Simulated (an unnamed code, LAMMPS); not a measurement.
# Hybrid functionals on liquid Na2CO3 at 1100 K (174 atoms), part 2 of 2

Aim: see how levels and forces of liquid Na2CO3 at 1100 K (174 atoms) change from semilocal to hybrid functionals, and at what cost.

unnamed code; Kohn-Sham DFT, PBE, PAW (set soft_2), plane waves.

The cell: 29 C, 87 O and 58 Na. The starting topology of bonds comes from the classical model. The Brillouin zone is sampled at Γ only, in a cell whose shortest periodic width is 14 Å.

So far. Step 9 (Functional PBEsol): Forces differ from the reference by 117 meV/Å r.m.s., 4.9 % of their size; the pressure by -1.7 GPa and the gap by +0.011 eV. Step 10 (Functional B3LYP): Forces differ from the reference by 319 meV/Å r.m.s., 13 % of their size; the pressure by -2.1 GPa and the gap by +1.9 eV. It took 2.1 min and 21 cycles; the reference's time can't be set against it, since the two runs asked for unlike analyses.

### Step 12. What the reference run shows

With the settings judged, the reference run is read for its physics.

Neighbours are counted within 3.09 Å (O-Na), 1.73 Å (O-C).

Length of the force by element and coordination:

| element | coordination | atoms | mean length of the force (eV/Å) | spread | least | most |
| --- | --- | --- | --- | --- | --- | --- |
| C | all | 29 | 4.48 | 1.70 | 2.03 | 9.20 |
| Na | all | 58 | 0.671 | 0.305 | 0.0657 | 1.44 |
| Na | 2 | 1 | 0.451 | 0 | 0.451 | 0.451 |
| Na | 3 | 2 | 0.514 | 0.136 | 0.378 | 0.649 |
| Na | 4 | 7 | 0.730 | 0.294 | 0.297 | 1.22 |
| Na | 5 | 21 | 0.702 | 0.339 | 0.175 | 1.44 |
| Na | 6 | 19 | 0.607 | 0.286 | 0.0657 | 1.14 |
| Na | 7 | 7 | 0.751 | 0.266 | 0.256 | 1.17 |
| Na | 8 | 1 | 0.803 | 0 | 0.803 | 0.803 |
| O | all | 87 | 4.34 | 2.61 | 0.618 | 12.9 |
| O | 3 | 7 | 4.27 | 2.02 | 1.68 | 8.04 |
| O | 4 | 35 | 4.40 | 2.58 | 0.961 | 12.9 |
| O | 5 | 32 | 4.12 | 2.61 | 0.618 | 10.5 |
| O | 6 | 13 | 4.73 | 2.90 | 1.61 | 11.5 |

Löwdin charges by element and coordination (they lack the spilled electrons, 0.046 e an atom on average):

| element | coordination | atoms | mean charge (e) | spread | least | most |
| --- | --- | --- | --- | --- | --- | --- |
| C | all | 29 | 0.650 | 0.0233 | 0.612 | 0.714 |
| Na | all | 58 | 0.788 | 0.0158 | 0.763 | 0.831 |
| Na | 2 | 1 | 0.819 | 0 | 0.819 | 0.819 |
| Na | 3 | 2 | 0.803 | 0.01 | 0.793 | 0.814 |
| Na | 4 | 7 | 0.795 | 0.0146 | 0.781 | 0.829 |
| Na | 5 | 21 | 0.785 | 0.0123 | 0.771 | 0.820 |
| Na | 6 | 19 | 0.782 | 0.0116 | 0.765 | 0.816 |
| Na | 7 | 7 | 0.793 | 0.0232 | 0.763 | 0.831 |
| Na | 8 | 1 | 0.805 | 0 | 0.805 | 0.805 |
| O | all | 87 | -0.649 | 0.0365 | -0.728 | -0.578 |
| O | 3 | 7 | -0.660 | 0.0325 | -0.711 | -0.599 |
| O | 4 | 35 | -0.640 | 0.0398 | -0.728 | -0.578 |
| O | 5 | 32 | -0.653 | 0.0336 | -0.726 | -0.593 |
| O | 6 | 13 | -0.659 | 0.0296 | -0.698 | -0.618 |

Density of states as counts of states in windows of 1 eV (from the Fermi level), total and the larger projections:

| from (eV) | to (eV) | total | O p | Na s | C p | O s |
| --- | --- | --- | --- | --- | --- | --- |
| -14 | -10 | 0.0 | 0.0 | 0.0 | 0.0 | 0.0 |
| -10 | -9 | 9.6 | 5.4 | 0.5 | 0.1 | 2.6 |
| -9 | -8 | 51.3 | 28.9 | 1.8 | 3.5 | 12.5 |
| -8 | -7 | 99.4 | 62.9 | 1.5 | 21.1 | 11.9 |
| -7 | -6 | 71.4 | 46.1 | 0.8 | 14.5 | 8.8 |
| -6 | -5 | 0.3 | 0.2 | 0.0 | 0.0 | 0.0 |
| -5 | -4 | 7.5 | 6.9 | 0.4 | 0.0 | 0.0 |
| -4 | -3 | 104.7 | 99.2 | 3.3 | 0.3 | 0.4 |
| -3 | -2 | 110.9 | 107.2 | 1.4 | 0.3 | 0.2 |
| -2 | -1 | 42.8 | 41.9 | 0.3 | 0.1 | 0.1 |
| -1 | 0 | 22.6 | 22.2 | 0.1 | 0.0 | 0.0 |
| 0 | 1 | 3.0 | 1.7 | 1.0 | 0.1 | 0.1 |
| 1 | 2 | 5.4 | 0.9 | 2.9 | 0.6 | 0.4 |
| 2 | 3 | 20.7 | 2.4 | 13.0 | 1.6 | 1.5 |
| 3 | 4 | 29.2 | 5.1 | 13.6 | 5.0 | 1.2 |
| 4 | 5 | 55.2 | 13.1 | 16.6 | 13.6 | 1.2 |

The curve was stored every 0.100 eV, coarse against its broadening of 0.08 eV, so these counts are rough.

With fixed occupations the program's Fermi level is the highest filled level.

Between -26 and -14 eV lie 522 more states.

The stored curve holds about 1044 of the 1160 electrons; the rest, give or take the few that broadening carries across the Fermi level, lie in deeper levels below its range.

The levels nearest the highest filled one (over half full), pooled over k-points and spins:

| level less the highest filled one (eV) | occupation |
| --- | --- |
| -0.862 | 2 |
| -0.805 | 2 |
| -0.792 | 2 |
| -0.751 | 2 |
| -0.458 | 2 |
| 0 | 2 |
| 0.923 | 0 |
| 1.45 | 0 |
| 1.87 | 0 |
| 1.96 | 0 |
| 2.18 | 0 |
| 2.31 | 0 |

Electrostatic potential energy in the ac plane at fractional y = 0.291, with atoms of O and C and Na within 0.2 Å of it. With pseudopotentials it is smooth inside the atoms' cores, unlike the true potential.

Values in eV, 13 rows by 16 columns, each cell a mean:
```
  6   5   6   6   6   6   7   6   6   4 -28  -2   8   7   7   7
  7   5   4 -27  -5   6   7   4   5   8   8   8   7   7   8   8
  2 -15   1  -4   3   4   7   8   8   8   8   7   6   5   5   6
  2  -8   1   4   3   3   6 -16 -10   8   8   8   6   3   3   4
  5   4   3  -1   2   5   8  -3  -1   8   8  -4  -8   5   3   4
  5   2   2  -3   2   6   6   4   5  -1  -7 -28 -11   7   4   3
  6 -22  -5   7  -1   5   4  -2   2  -7 -11 -29 -20   7   5   4
  7   5   6   6 -26 -11   5   4   5   7   7   0 -15   6   5   6
  6   4   4   6  -8 -29 -13   6   5   0 -15   1   7   6   3   5
  7   7   7   8   5  -1  -8   6   4  -3 -26  -3   7   7   5   6
  6   4   3   8   7   6   6   5   5   5   5   7   8   6   6   7
  5  -6 -34  -1   3   1   5   7   0  -8  -6   7   4 -21  -9   6
  6   5   4   6   4   4   7   3 -25 -22 -26   4   4 -12  -3   6
```
Columns run along a (13.7 Å; values clipped at the 3rd and 97th percentile), rows up along c (13.7 Å). Atoms in or near the plane, at fractional coordinates: O at (0.22, 0.86), C at (0.71, 0.53), O at (0.76, 0.45), C at (0.62, 0.06), O at (0.66, 0.97), O at (0.49, 0.70), O at (0.29, 0.43), O at (0.15, 0.11), Na at (0.85, 0.08), Na at (0.65, 0.29).

Valence density in the ac plane at fractional y = 0.291, with atoms of O and C and Na within 0.2 Å of it. It is the smooth field of the valence electrons, not physical close to the nuclei.

Ten steps, logarithmic in the rise over the least value, from '0' (0 e/Å³) to '9' (13 e/Å³), each cell a mean:
```
000000000000000000122223688631000000000
000000123221000000000012466420000000000
000001357642111110000000111100000000000
000001368753122210000000000000000000000
013542234431112110000000000000000000000
025763101100111112332100000000000000000
002321000000000024776310000000000000000
000000000000000025786310000122210000000
000000011100000012343100001366531000000
001110123310000000000112222477642000001
112343212110000000111245654565421000111
124676310011100001221246655555431000000
024665311245531000111123433467863100000
001222101478742100000001101357753100000
000000001356642110000000000123321000000
000000000134555542100000243100000000000
000000000123457763100003899510001100000
000000000011235542100002788400122211000
000000000000011110000000121000122211000
001123321000000000000001121100011110000
112357763100000000011112332100012431000
222357863101110000234434443100038984101
221134532000000001367655553100037973101
110001100000000001356544565320001210000
```
Columns run along a (13.7 Å), rows up along c (13.7 Å). Atoms in or near the plane, at fractional coordinates: O at (0.22, 0.86), C at (0.71, 0.53), O at (0.76, 0.45), C at (0.62, 0.06), O at (0.66, 0.97), O at (0.49, 0.70), O at (0.29, 0.43), O at (0.15, 0.11), Na at (0.85, 0.08), Na at (0.65, 0.29).

Mean Löwdin charges: C +0.65, Na +0.79, O -0.65 e (they miss 0.69 % of the electrons, so they add up to more than the cell's charge). The largest share in the top eV of filled states is O p (99 % of the projected weight), and in the lowest eV of empty states Na s (60 % of the projected weight).

### Step 13. Local order

Bonds and neighbours are counted at the geometry of the runs.

Density 1.99 g/cm³, 14.77 Å³ an atom.

g(r), total and by pair (bins of 0.2 Å):

| r (Å) | total | O-O | O-Na | O-C | Na-Na | Na-C | C-C |
| --- | --- | --- | --- | --- | --- | --- | --- |
| 1.10 | 0.34 | 0.00 | 0.00 | 2.06 | 0.00 | 0.00 | 0.00 |
| 1.30 | 3.33 | 0.00 | 0.00 | 20.00 | 0.00 | 0.00 | 0.00 |
| 1.50 | 0.00 | 0.00 | 0.00 | 0.00 | 0.00 | 0.00 | 0.00 |
| 1.70 | 0.00 | 0.00 | 0.00 | 0.00 | 0.00 | 0.00 | 0.00 |
| 1.90 | 0.02 | 0.07 | 0.00 | 0.00 | 0.00 | 0.00 | 0.00 |
| 2.10 | 0.99 | 3.17 | 0.57 | 0.00 | 0.00 | 0.00 | 0.00 |
| 2.30 | 1.36 | 1.73 | 2.73 | 0.00 | 0.00 | 0.23 | 0.00 |
| 2.50 | 1.09 | 0.00 | 3.08 | 0.00 | 0.19 | 0.39 | 0.00 |
| 2.70 | 1.02 | 0.11 | 2.03 | 0.00 | 0.26 | 2.58 | 0.00 |
| 2.90 | 0.94 | 0.38 | 1.11 | 0.14 | 0.78 | 3.33 | 0.00 |
| 3.10 | 0.80 | 0.73 | 0.78 | 0.25 | 0.88 | 1.96 | 0.00 |
| 3.30 | 0.91 | 0.82 | 0.73 | 0.26 | 1.55 | 2.20 | 0.22 |
| 3.50 | 0.91 | 1.09 | 0.66 | 0.52 | 1.24 | 1.69 | 0.19 |
| 3.70 | 1.10 | 0.83 | 1.04 | 0.97 | 1.86 | 1.35 | 0.71 |
| 3.90 | 1.03 | 1.09 | 0.92 | 1.20 | 1.44 | 0.52 | 0.95 |
| 4.10 | 1.07 | 1.00 | 1.04 | 1.55 | 1.05 | 0.76 | 0.58 |
| 4.30 | 1.01 | 1.23 | 0.91 | 1.19 | 1.19 | 0.43 | 0.80 |
| 4.50 | 1.00 | 1.27 | 0.90 | 1.26 | 0.76 | 0.48 | 1.44 |
| 4.70 | 1.00 | 1.09 | 0.78 | 1.55 | 0.90 | 0.47 | 1.85 |
| 4.90 | 1.05 | 1.16 | 0.89 | 1.32 | 1.08 | 0.48 | 2.44 |
| 5.10 | 0.98 | 1.27 | 0.86 | 1.25 | 0.80 | 0.40 | 1.31 |
| 5.30 | 1.06 | 1.06 | 1.06 | 1.02 | 0.96 | 0.93 | 2.27 |
| 5.50 | 0.96 | 0.79 | 0.99 | 1.16 | 0.96 | 0.88 | 1.29 |
| 5.70 | 1.07 | 1.15 | 1.00 | 1.04 | 1.06 | 1.12 | 1.26 |
| 5.90 | 1.06 | 0.97 | 1.06 | 0.99 | 1.03 | 1.46 | 0.84 |
| 6.10 | 1.02 | 0.99 | 1.02 | 1.03 | 0.99 | 1.22 | 0.72 |
| 6.30 | 0.97 | 0.89 | 1.01 | 0.88 | 0.86 | 1.31 | 0.74 |
| 6.50 | 0.99 | 0.90 | 1.10 | 0.84 | 1.06 | 1.15 | 0.63 |

Bonds by pair of elements; cutoffs follow the first minimum of g(r), held within bounds set by covalent radii, and pairs that aren't listed don't count as bonded:

| pair A-B | cutoff (Å) | bonds | mean length (Å) | spread (Å) | shortest (Å) | B about A | A about B |
| --- | --- | --- | --- | --- | --- | --- | --- |
| O-Na | 3.09 | 312 | 2.57 | 0.237 | 2.10 | 3.59 | 5.38 |
| O-C | 1.73 | 87 | 1.27 | 0.05 | 1.16 | 1 | 3 |

How many atoms have how many bonded neighbours:

| element | mean | 2 | 3 | 4 | 5 | 6 | 7 | 8 |
| --- | --- | --- | --- | --- | --- | --- | --- | --- |
| C | 3 | 0 | 29 | 0 | 0 | 0 | 0 | 0 |
| Na | 5.38 | 1 | 2 | 7 | 21 | 19 | 7 | 1 |
| O | 4.59 | 0 | 7 | 35 | 32 | 13 | 0 | 0 |

First main peaks of g(r), for some of the pairs, lie near 2.2 Å (O-O), 2.4 Å (O-Na), 1.3 Å (O-C) and 2.8 Å (Na-C). With the cutoffs above, all C atoms have 3, 36 % of Na atoms have 5 and 40 % of O atoms have 4 bonded neighbours.

Local excerpt of 10 atoms (numbers count through the whole input) about O84, which bears the longest force; x, y, z are measured from there.

| atom | x | y | z | distance (Å) | bonds | Löwdin charge (e) | Fx | Fy | Fz (eV/Å) |
| --- | --- | --- | --- | --- | --- | --- | --- | --- | --- |
| O84 | 0.00 | 0.00 | 0.00 | 0.00 | 4 | -0.61 | -3.78 | 12.37 | 0.36 |
| C81 | 0.39 | -1.09 | 0.04 | 1.16 | 3 | 0.68 | 3.18 | -5.54 | -1.87 |
| O83 | -0.38 | -2.02 | 0.15 | 2.06 | 4 | -0.65 | -4.26 | -5.32 | 0.89 |
| O82 | 1.59 | -1.34 | -0.29 | 2.10 | 5 | -0.69 | 4.33 | -0.32 | 0.04 |
| Na120 | -2.29 | 0.32 | 0.30 | 2.33 | 5 | 0.79 | -0.10 | 0.17 | -0.74 |
| Na140 | 0.84 | 2.36 | -0.68 | 2.60 | 7 | 0.77 | -0.54 | 0.43 | -0.50 |
| Na129 | 0.28 | 0.04 | -2.65 | 2.67 | 7 | 0.79 | -0.88 | -0.74 | 0.20 |
| Na142 | 2.79 | 1.38 | 1.24 | 3.35 | 4 | 0.79 | 0.30 | -0.32 | -0.22 |
| O90 | 1.28 | 3.13 | 1.44 | 3.67 | 4 | -0.63 | -1.16 | -7.11 | 2.52 |
| O88 | -1.15 | 3.09 | -1.80 | 3.76 | 4 | -0.67 | 0.31 | 0.65 | 1.96 |

The column of bonds counts only the pairs O-Na within 3.09 Å, O-C within 1.73 Å; other neighbours, such as metal atoms beside each other in a compound, aren't counted, and periodic images can show an atom twice.

### Step 14. Summary of results

* free energy per atom: -821.2373 eV/atom
* pressure: 6.177 GPa
* r.m.s. force component: 2.368 eV/Å
* gap (highest filled to lowest empty level): 0.9234 eV
* wall time of the 8 DFT runs: 7.6 min

In order of size, the gap is 0.793 eV (LDA), 0.923 eV (PBE), 0.934 eV (PBEsol), 1.37 eV (r2SCAN), 2.48 eV (HSE06), 2.80 eV (B3LYP) and 3.25 eV (PBE0). Among the changes of functional, dispersion, potentials or spin set against this reference that can be judged, functional PBE0 moves the forces most, by 422 meV/Å r.m.s. (18 %). Left aside here: functional HSE06, support functions (425 meV/Å). The gap changes by +1.56 eV with HSE06.

The highest filled and lowest empty levels differ by 0.923 eV (at Γ alone); a semilocal functional tends to put such gaps too low. In a disordered cell it changes from sample to sample and from frame to frame. With the cutoffs above, all C atoms have 3, 36 % of Na atoms have 5 and 40 % of O atoms have 4 bonded neighbours.

Caveats: The force components of 2.4 eV/Å r.m.s. hold both thermal displacement and the mismatch between the potential that made the cell and DFT. The pressure of 6.2 GPa is that of one thermal frame, in which the classical model's bond lengths enter as well as the volume, without the kinetic term.

Measured cost of this study's runs, whether or not they are used above (Na2CO3, 174 atoms), on shared hosts:

| program | run | level | k-mesh | cutoff | hardware | wall time |
| --- | --- | --- | --- | --- | --- | --- |
| unnamed code | SCF and DOS | PBE | 1×1×1 | 420 eV | 1 × NVIDIA H100 80GB HBM3 with 6 threads of AMD EPYC 7R13 (Zen 3) | 4.4 s |
| unnamed code | SCF and DOS | HSE06 | 1×1×1 | 420 eV | 1 × NVIDIA H100 80GB HBM3 with 6 threads of AMD EPYC 7R13 (Zen 3) | 2.2 min |
| unnamed code | SCF and DOS | r2SCAN | 1×1×1 | 500 eV | 1 × NVIDIA H100 80GB HBM3 with 6 threads of AMD EPYC 7R13 (Zen 3) | 6.9 s |
| unnamed code | SCF and DOS | LDA | 1×1×1 | 420 eV | 1 × NVIDIA H100 80GB HBM3 with 6 threads of AMD EPYC 7R13 (Zen 3) | 4.8 s |
| unnamed code | SCF and DOS | HSE06, medium-accuracy support functions | 1×1×1 | 464 eV | 1 × NVIDIA H100 80GB HBM3 with 6 threads of AMD EPYC 7R13 (Zen 3) | 31 s |
| unnamed code | SCF and DOS | PBE0 | 1×1×1 | 420 eV | 1 × NVIDIA H100 80GB HBM3 with 6 threads of AMD EPYC 7R13 (Zen 3) | 2.5 min |
| unnamed code | SCF and DOS | PBEsol | 1×1×1 | 420 eV | 1 × NVIDIA H100 80GB HBM3 with 6 threads of AMD EPYC 7R13 (Zen 3) | 5 s |
| unnamed code | SCF and DOS | B3LYP | 1×1×1 | 420 eV | 1 × NVIDIA H100 80GB HBM3 with 6 threads of AMD EPYC 7R13 (Zen 3) | 2.1 min |

[Logs are printed without paths, hosts, clocks, repeated set-up lines and the standing remarks that a program may print on its own settings, such as how far it seeks lower states.]

[Hosts, paths, dates, database ids (printed as entryN), source tags and the programs' standing remarks are cut or masked in the printed files.]
